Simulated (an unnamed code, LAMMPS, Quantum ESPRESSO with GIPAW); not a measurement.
# NMR parameters of a model of borosilicate glass, Si4B2Ca5O16

Aim: build a small model, relax it by DFT, and compute the NMR parameters of every atom, sorted by its surroundings. The system is a borosilicate glass of 27 atoms, Si4B2Ca5O16. Measured values for like units in real glasses exist for 11B in B[3]; they stand at the end.

Most raw output is cut from this account.

## 1. Melt and quench

A disordered network takes many picoseconds of dynamics to form, which is cheap only with a classical potential.

4 SiO2, 1 B2O3 and 5 CaO are placed at random in a cube, melted at 2200 K and cooled at 20 K/ps under a pair potential with partial charges, then annealed from 600 K and put through a short minimisation. The parameters are a working set for making starting structures, not a validated force field for this composition.

The input, glass.data:

```
glass

27 atoms
4 atom types

0 7.3372 xlo xhi
0 7.3372 ylo yhi
0 7.3372 zlo zhi

Masses

1 28.085 # Si
2 10.810 # B
3 40.078 # Ca
4 15.999 # O

Atoms # charge

1 1 1.8900 6.8160 0.1752 2.0342
2 1 1.8900 6.2342 0.3100 7.0761
3 1 1.8900 7.2174 4.1765 4.0054
4 1 1.8900 5.4905 3.1859 3.7907
5 2 1.4175 5.7725 2.2738 5.7520
6 2 1.4175 0.7925 3.3537 6.9259
7 3 0.9450 2.2304 1.8100 3.7925
8 3 0.9450 4.8541 5.4187 3.8253
9 3 0.9450 5.2034 4.1110 5.6747
10 3 0.9450 5.1364 3.1154 0.4133
11 3 0.9450 6.0872 5.3408 6.8077
12 4 -0.9450 2.5296 0.5744 5.5873
13 4 -0.9450 2.7579 6.3139 3.0130
14 4 -0.9450 5.7397 5.4781 1.6079
15 4 -0.9450 3.2395 3.2570 3.0428
16 4 -0.9450 1.9333 5.9978 4.7838
17 4 -0.9450 0.6791 1.9711 2.2252
18 4 -0.9450 4.9476 1.6400 1.6368
19 4 -0.9450 0.4519 0.4433 4.9633
20 4 -0.9450 0.4010 5.5002 2.3551
21 4 -0.9450 2.9612 2.1557 6.5101
22 4 -0.9450 3.6120 0.5389 2.2831
23 4 -0.9450 6.9749 3.7182 1.3922
24 4 -0.9450 3.5740 5.6181 0.7928
25 4 -0.9450 4.5367 0.0948 4.9090
26 4 -0.9450 3.0579 2.3373 1.2127
27 4 -0.9450 3.7851 4.0418 6.7394
```

The input, in.glass:

```
units metal
atom_style charge
boundary p p p
read_data glass.data
pair_style hybrid/overlay coul/dsf 0.25 8.0 buck 7.0 pedone 4.0
pair_coeff * * coul/dsf
pair_coeff 1 1 pedone 0.0 1.0 1.0 20.0 # short-range wall
pair_coeff 1 2 buck 337.7 0.29 0.0 # Si-B
pair_coeff 1 2 pedone 0.0 1.0 1.0 20.0 # short-range wall
pair_coeff 1 3 pedone 0.0 1.0 1.0 20.0 # short-range wall
pair_coeff 1 4 buck 50306.1 0.161 46.2978 # Si-O
pair_coeff 1 4 pedone 0.0 1.0 1.0 0.3 # short-range wall
pair_coeff 2 2 buck 484.4 0.35 0.0 # B-B
pair_coeff 2 2 pedone 0.0 1.0 1.0 20.0 # short-range wall
pair_coeff 2 3 pedone 0.0 1.0 1.0 20.0 # short-range wall
pair_coeff 2 4 buck 206941.81 0.124 35.0018 # B-O
pair_coeff 2 4 pedone 0.0 1.0 1.0 0.3 # short-range wall
pair_coeff 3 3 pedone 0.0 1.0 1.0 20.0 # short-range wall
pair_coeff 3 4 buck 155667.7 0.178 42.2597 # Ca-O
pair_coeff 3 4 pedone 0.0 1.0 1.0 0.3 # short-range wall
pair_coeff 4 4 buck 9022.79 0.265 85.0921 # O-O
pair_coeff 4 4 pedone 0.0 1.0 1.0 30.0 # short-range wall
neigh_modify every 1 delay 0 check yes one 4000
minimize 1e-6 1e-6 300 3000
reset_timestep 0
timestep 0.001
velocity all create 2200 6476 mom yes rot yes
thermo_style custom step temp pe press vol density
thermo 5000
fix 1 all nvt temp 2200 2200 0.1
run 20000
unfix 1
timestep 0.002
thermo 3958
dump 1 all custom 9500 quench.dump id type xs ys zs
dump_modify 1 sort id
fix 2 all nvt temp 2200 300 0.1
run 47500
unfix 2
undump 1
thermo 2500
fix 3 all nvt temp 600 300 0.1
run 15000
unfix 3

minimize 1e-10 1e-8 2000 20000
write_dump all custom final.dump id type xs ys zs modify sort id
```

Started as:

```console
$ lmp -in in.glass -log none -nocite
```

## 2. Relaxing the model

NMR parameters follow bond lengths and angles closely, so the start is relaxed by DFT first. Cell and atoms are free.

This step: DFT, PBE, plane waves, PAW, scalar-relativistic, relaxation; PAW set soft_1 (unnamed code).

The input, input.yaml:

```yaml
crystal:
  lattice:
    - [7.3372, 0.0, 0.0]
    - [0.0, 7.3372, 0.0]
    - [0.0, 0.0, 7.3372]
  atoms:
    - { symbol: Si, position: [0.038878, 0.997579, 0.935555] }
    - { symbol: Si, position: [0.168519, 0.671953, 0.144788] }
    - { symbol: Si, position: [0.919911, 0.312965, 0.18615] }
    - { symbol: Si, position: [0.317833, 0.203886, 0.736941] }
    - { symbol: B, position: [0.77953, 0.725775, 0.568829] }
    - { symbol: B, position: [0.640292, 0.209168, 0.958332] }
    - { symbol: Ca, position: [0.014418, 0.999326, 0.461989] }
    - { symbol: Ca, position: [0.853285, 0.383222, 0.692424] }
[... 15 atom lines left out ...]
    - { symbol: O, position: [0.625644, 0.045659, 0.052043] }
    - { symbol: O, position: [0.8944, 0.062498, 0.78162] }
    - { symbol: O, position: [0.638166, 0.662221, 0.678336] }
    - { symbol: O, position: [0.239934, 0.017256, 0.838711] }
  symmetry: { detect: false }
kpoints:
  mp_grid: { grid: [2, 2, 2] }
scf:
  occupations: { method: fermi_dirac, width: 0.05 }
hamiltonian:
  xc: pbe
  pseudopotentials: { kind: paw, paw: { folder: soft_1 } }
output:
  forces: true
  stress: true
relax:
  f_tol: 0.04
  max_steps: 100
  escape_saddle: false
  cell: { stress_tol: 0.4, fix: [] }
```

Started as:

```console
$ dft run input.yaml --threads 8 --pin off --max-ram 14336MiB --backend cpu --events-out ev --progress --plain --runs-dir out
```

It took 58 s on 8 threads of Arm Neoverse V2, shared host; peak memory 1.7 GiB.

Step by step (22 of 24):

```
step  energy less that of the first step (eV)  largest force component (eV/Å)  pressure (GPa)  volume (Å³)
   1                                   0.0000                          3.1806           -3.19       394.99
   2                                  -1.4866                          1.6602            1.06       371.87
   3                                  -1.6949                          0.9821            0.54       374.05
   4                                  -1.5786                          2.5491           -0.52       377.65
   5                                  -1.8646                          0.2950            0.26       373.90
   6                                  -1.8968                          0.2400           -0.04       373.36
   8                                  -1.9314                          0.1493           -0.22       374.58
   9                                  -1.9409                          0.1841            0.02       374.07
  10                                  -1.9506                          0.2578            0.22       373.45
  11                                  -1.9558                          0.3174            0.22       372.42
  12                                  -1.9592                          0.1918           -0.04       373.01
  13                                  -1.9601                          0.1748            0.00       373.26
  14                                  -1.9643                          0.1093            0.07       373.06
  15                                  -1.9646                          0.0994            0.00       373.20
  16                                  -1.9669                          0.0415            0.00       373.63
  17                                  -1.9682                          0.0185           -0.01       373.44
  19                                  -1.9827                          0.1231            0.00       374.33
  20                                  -1.9872                          0.0702            0.01       374.02
  21                                  -1.9872                          0.0750            0.00       374.08
  22                                  -1.9862                          0.2346            0.01       373.81
  23                                  -1.9884                          0.0297            0.02       373.99
 24*                                  -1.9909                          0.0298            0.03       373.99
```

Relaxation steps marked * repeat the geometry before them on a plane-wave basis chosen anew for their cell, so energy and pressure can jump there. Other such steps can lie between the rows shown. Relaxation steps 4, 22 were tried and not accepted.

```
     cell as run  before  after  change
           a (Å)   7.337  7.139  -2.7 %
           b (Å)   7.337  7.522  +2.5 %
           c (Å)   7.337  7.032  -4.2 %
           α (°)   90.00  85.58  -4.9 %
           β (°)   90.00  92.88  +3.2 %
           γ (°)   90.00  96.18  +6.9 %
volume (Å³/atom)   14.63  13.85  -5.3 %
```

The atoms that moved most (Å, as changes of fractional coordinates times the final cell):

```
atom      dx      dy      dz  length
 O26  -0.398   0.521  -0.027   0.657
Ca10   0.302   0.055   0.341   0.458
Ca11  -0.092   0.434  -0.092   0.453
 O21  -0.330  -0.259   0.131   0.439
 O19   0.120  -0.009  -0.387   0.406
 O16   0.046  -0.400   0.005   0.403
 O24  -0.314   0.107   0.137   0.359
 O14   0.185  -0.084   0.292   0.356
```

Final coordinates:

```xyz
27
Lattice="7.1266 -0.3920 -0.1705 -0.3920 7.5066 0.2762 -0.1705 0.2762 7.0245" Properties=species:S:1:pos:R:3 pbc="T T T"
Si   -0.2272    7.8219    6.9057
Si    1.0414    5.0941    1.3555
Si    6.4958    1.9495    1.2723
Si    2.0853    1.6419    4.9273
B     4.9220    5.2795    4.0354
B     4.2114    1.5878    6.7318
Ca   -0.2656    7.3446    3.3641
Ca    5.9351    2.4822    4.6656
Ca    1.5271    5.0466    5.0692
Ca    3.3304    7.3337    2.8532
Ca    4.4275    5.5874    0.0302
O     0.2281    3.6909    1.6624
O     5.3770    2.2733    0.0720
O     1.4201    5.8362    2.7567
O     2.1287    1.1265    3.4157
O     5.8339    1.4054    2.6423
O     0.3415    1.1030    0.8870
O     2.2518    4.8984    0.3158
O     1.0737    2.8711    5.1828
O    -0.1702    6.0598    0.6195
O     6.1191    4.7834    4.5610
O     4.9338    5.7589    2.7233
O     3.6234    1.9757    5.5076
O     4.1178    0.2194    0.4085
O     6.0775    0.1752    5.4456
O     3.7744    5.4294    4.8119
O     1.5806    0.2917    5.8014
```

## 3. Electric field gradients

Quadrupolar couplings follow from the ground-state density, with its shape near the nuclei restored by PAW, so they come from a single point.

This step: DFT, PBE, plane waves, PAW, scalar-relativistic, field gradients; PAW set soft_1, on the relaxed atoms.

The input, input.yaml:

```yaml
crystal:
  lattice:
    - [7.12662859, -0.39199332, -0.17049994]
    - [-0.39199332, 7.50663672, 0.27620596]
    - [-0.17049994, 0.27620596, 7.0245354]
  atoms:
    - { symbol: Si, position: [0.04624959, 1.00966286, 0.9445087] }
    - { symbol: Si, position: [0.18773197, 0.68213775, 0.17070023] }
[... 19 atom lines left out ...]
    - { symbol: O, position: [0.7448523, 0.79228662, 0.37460508] }
    - { symbol: O, position: [0.54169293, 0.26253231, 0.78688391] }
    - { symbol: O, position: [0.58261507, 0.05706738, 0.07004962] }
    - { symbol: O, position: [0.87399662, 0.03972562, 0.79488072] }
    - { symbol: O, position: [0.58576893, 0.72919451, 0.67055966] }
    - { symbol: O, position: [0.24282524, 0.02096024, 0.83094568] }
  symmetry: { detect: false }
kpoints:
  mp_grid: { grid: [2, 2, 2] }
scf:
  occupations: { method: fixed }
hamiltonian:
  xc: pbe
  pseudopotentials: { kind: paw, frozen_core: stored, paw: { folder: soft_1 } }
output:
  forces: true
  stress: true
  efg: { quadrupole_moments_barn: { B: 0.04059, Ca: -0.0408, O: -0.02558 } }
  write_density: true
  write_potential: true
  elf: true
  volumetric_format: npy
```

Wall time 4.6 s (8 threads); peak memory 1.6 GiB; 34 s of CPU time.

The largest coupling is 6.6 MHz, on Ca10 (Ca[6]).

Valence density in the bc plane at fractional x = 0.046, with atoms of Si and Ca and O within 0.2 Å of it. It is the smooth field of the valence electrons, not physical close to the nuclei.

Ten steps, logarithmic in the rise over the least value, from '0' (0.0 e/Å³) to '9' (7.1 e/Å³), each cell a mean:
```
233321000000001356543
223210000000000123332
333211111000000011123
333211222100011000112
222112333211122110012
111112333211233210001
100001232211233321001
210000111101123221133
631000000000112212467
862100000000001112689
963111000000000013689
862111111221100112578
532111123554211111246
223322235787421111112
245653346898632222111
368975345898533455422
469985334565434688643
468875322232224699853
345543110010113589754
```
Columns run along b (7.5 Å), rows up along c (7.0 Å). Atoms in or near the plane, at fractional coordinates: Si at (0.01, 0.94), Ca at (0.96, 0.44), O at (0.49, 0.22), O at (0.15, 0.12), O at (0.81, 0.06).

ELF in the bc plane at fractional x = 0.046, with atoms of Si and Ca and O within 0.2 Å of it. It is the smooth field of the valence electrons, not physical close to the nuclei.

Ten even steps from '0' (0.01) to '9' (0.85), each cell a mean:
```
324431000000003799972
212210000000000255521
233200121000000001112
233101333100011000012
121101343200123310001
010001332100245531000
000001221100356651000
200000010000356630134
840000000000233310599
982000000000000002899
993011000000000002899
971011102453100100699
630011126898410100158
113431158989831100001
279874269858951233200
598798349978842688630
597489426898624998961
499898412565215975883
269985200111015987994
```
Columns run along b (7.5 Å), rows up along c (7.0 Å). Atoms in or near the plane, at fractional coordinates: Si at (0.01, 0.94), Ca at (0.96, 0.44), O at (0.49, 0.22), O at (0.15, 0.12), O at (0.81, 0.06).

## 4. The SCF step for GIPAW

The magnetic response is built on the occupied wave functions of its own program, converged tightly since errors pass straight into the currents.

A patched development version of Quantum ESPRESSO. The PAW files were made with ld1.x from the pslibrary 1.0.0 recipes, with GIPAW reconstruction switched on.

The input, scf.in:

```
&control
  calculation = 'scf'
  prefix = 'x'
  outdir = './tmp/'
  pseudo_dir = './'
/
&system
  ibrav = 0
  nat = 27
  ntyp = 4
  ecutwfc = 50
  ecutrho = 330
  nbnd = 84
  nosym = .true.
/
&electrons
  conv_thr = 1.0d-09
  mixing_beta = 0.7
  electron_maxstep = 100
/
ATOMIC_SPECIES
  Si 28.085 Si.pbe-n-kjpaw_psl.1.0.0-gipaw.UPF
  B 10.810 B.pbe-n-kjpaw_psl.1.0.0-gipaw.UPF
  Ca 40.078 Ca.pbe-spn-kjpaw_psl.1.0.0-gipaw.UPF
  O 15.999 O.pbe-n-kjpaw_psl.1.0.0-gipaw.UPF
CELL_PARAMETERS angstrom
  7.12662859 -0.39199332 -0.17049994
  -0.39199332 7.50663672 0.27620596
  -0.17049994 0.27620596 7.02453540
ATOMIC_POSITIONS crystal
  Si 0.04624959 1.00966286 0.94450870
  Si 0.18773197 0.68213775 0.17070023
  Si 0.93265616 0.30134998 0.19190747
  Si 0.32090703 0.20968773 0.70099107
  B 0.74382585 0.72139267 0.56416309
  B 0.62551668 0.20866627 0.96530979
  Ca 0.02629506 0.96354024 0.44165352
  Ca 0.86818592 0.35129981 0.67144057
[... 15 atom lines left out ...]
  O 0.58261507 0.05706738 0.07004962
  O 0.87399662 0.03972562 0.79488072
  O 0.58576893 0.72919451 0.67055966
  O 0.24282524 0.02096024 0.83094568
K_POINTS automatic
  2 2 2 1 1 1
```

Started as:

```console
$ mpirun -np 8 pw.x -nk 2 -in scf.in > scf.out
```

## 5. Shieldings

A weak, long-wave magnetic field induces currents, and the field that they make at each nucleus is its shielding.

The input, nmr.in:

```
&inputgipaw
  job = 'nmr'
  prefix = 'x'
  tmp_dir = './tmp/'
  restart_mode = 'from_scratch'
  verbosity = 'low'
  q_gipaw = 0.01
  spline_ps = .true.
  conv_threshold = 1.0d-12
  use_nmr_macroscopic_shape = .false.
  pawproj(1) = .true.
  pawproj(2) = .true.
  pawproj(3) = .true.
  pawproj(4) = .true.
/
```

Started as:

```console
$ mpirun -np 8 gipaw.x -in nmr.in > nmr.out
```

This build of gipaw.x prints that it isn't audited and that its numbers are no references by themselves.

The f-sum rule, a check on cutoff and mesh, is missed by at most 0.062 electrons on its diagonal, or 0.002 an atom.

(Part 1 of 2 ends here.)

[Logs are printed without paths, hosts, clocks, repeated set-up lines and the standing remarks that a program may print on its own settings, such as how far it seeks lower states.]

[Hosts, paths, dates, database ids (printed as entryN), source tags and the programs' standing remarks are cut or masked in the printed files.]

[Where a shifted k mesh is named, it is that of the shielding runs; field gradients and relaxations by the unnamed code can have run on the unshifted mesh.]

[This study's Quantum ESPRESSO runs used a patched development version (8.0dev).]
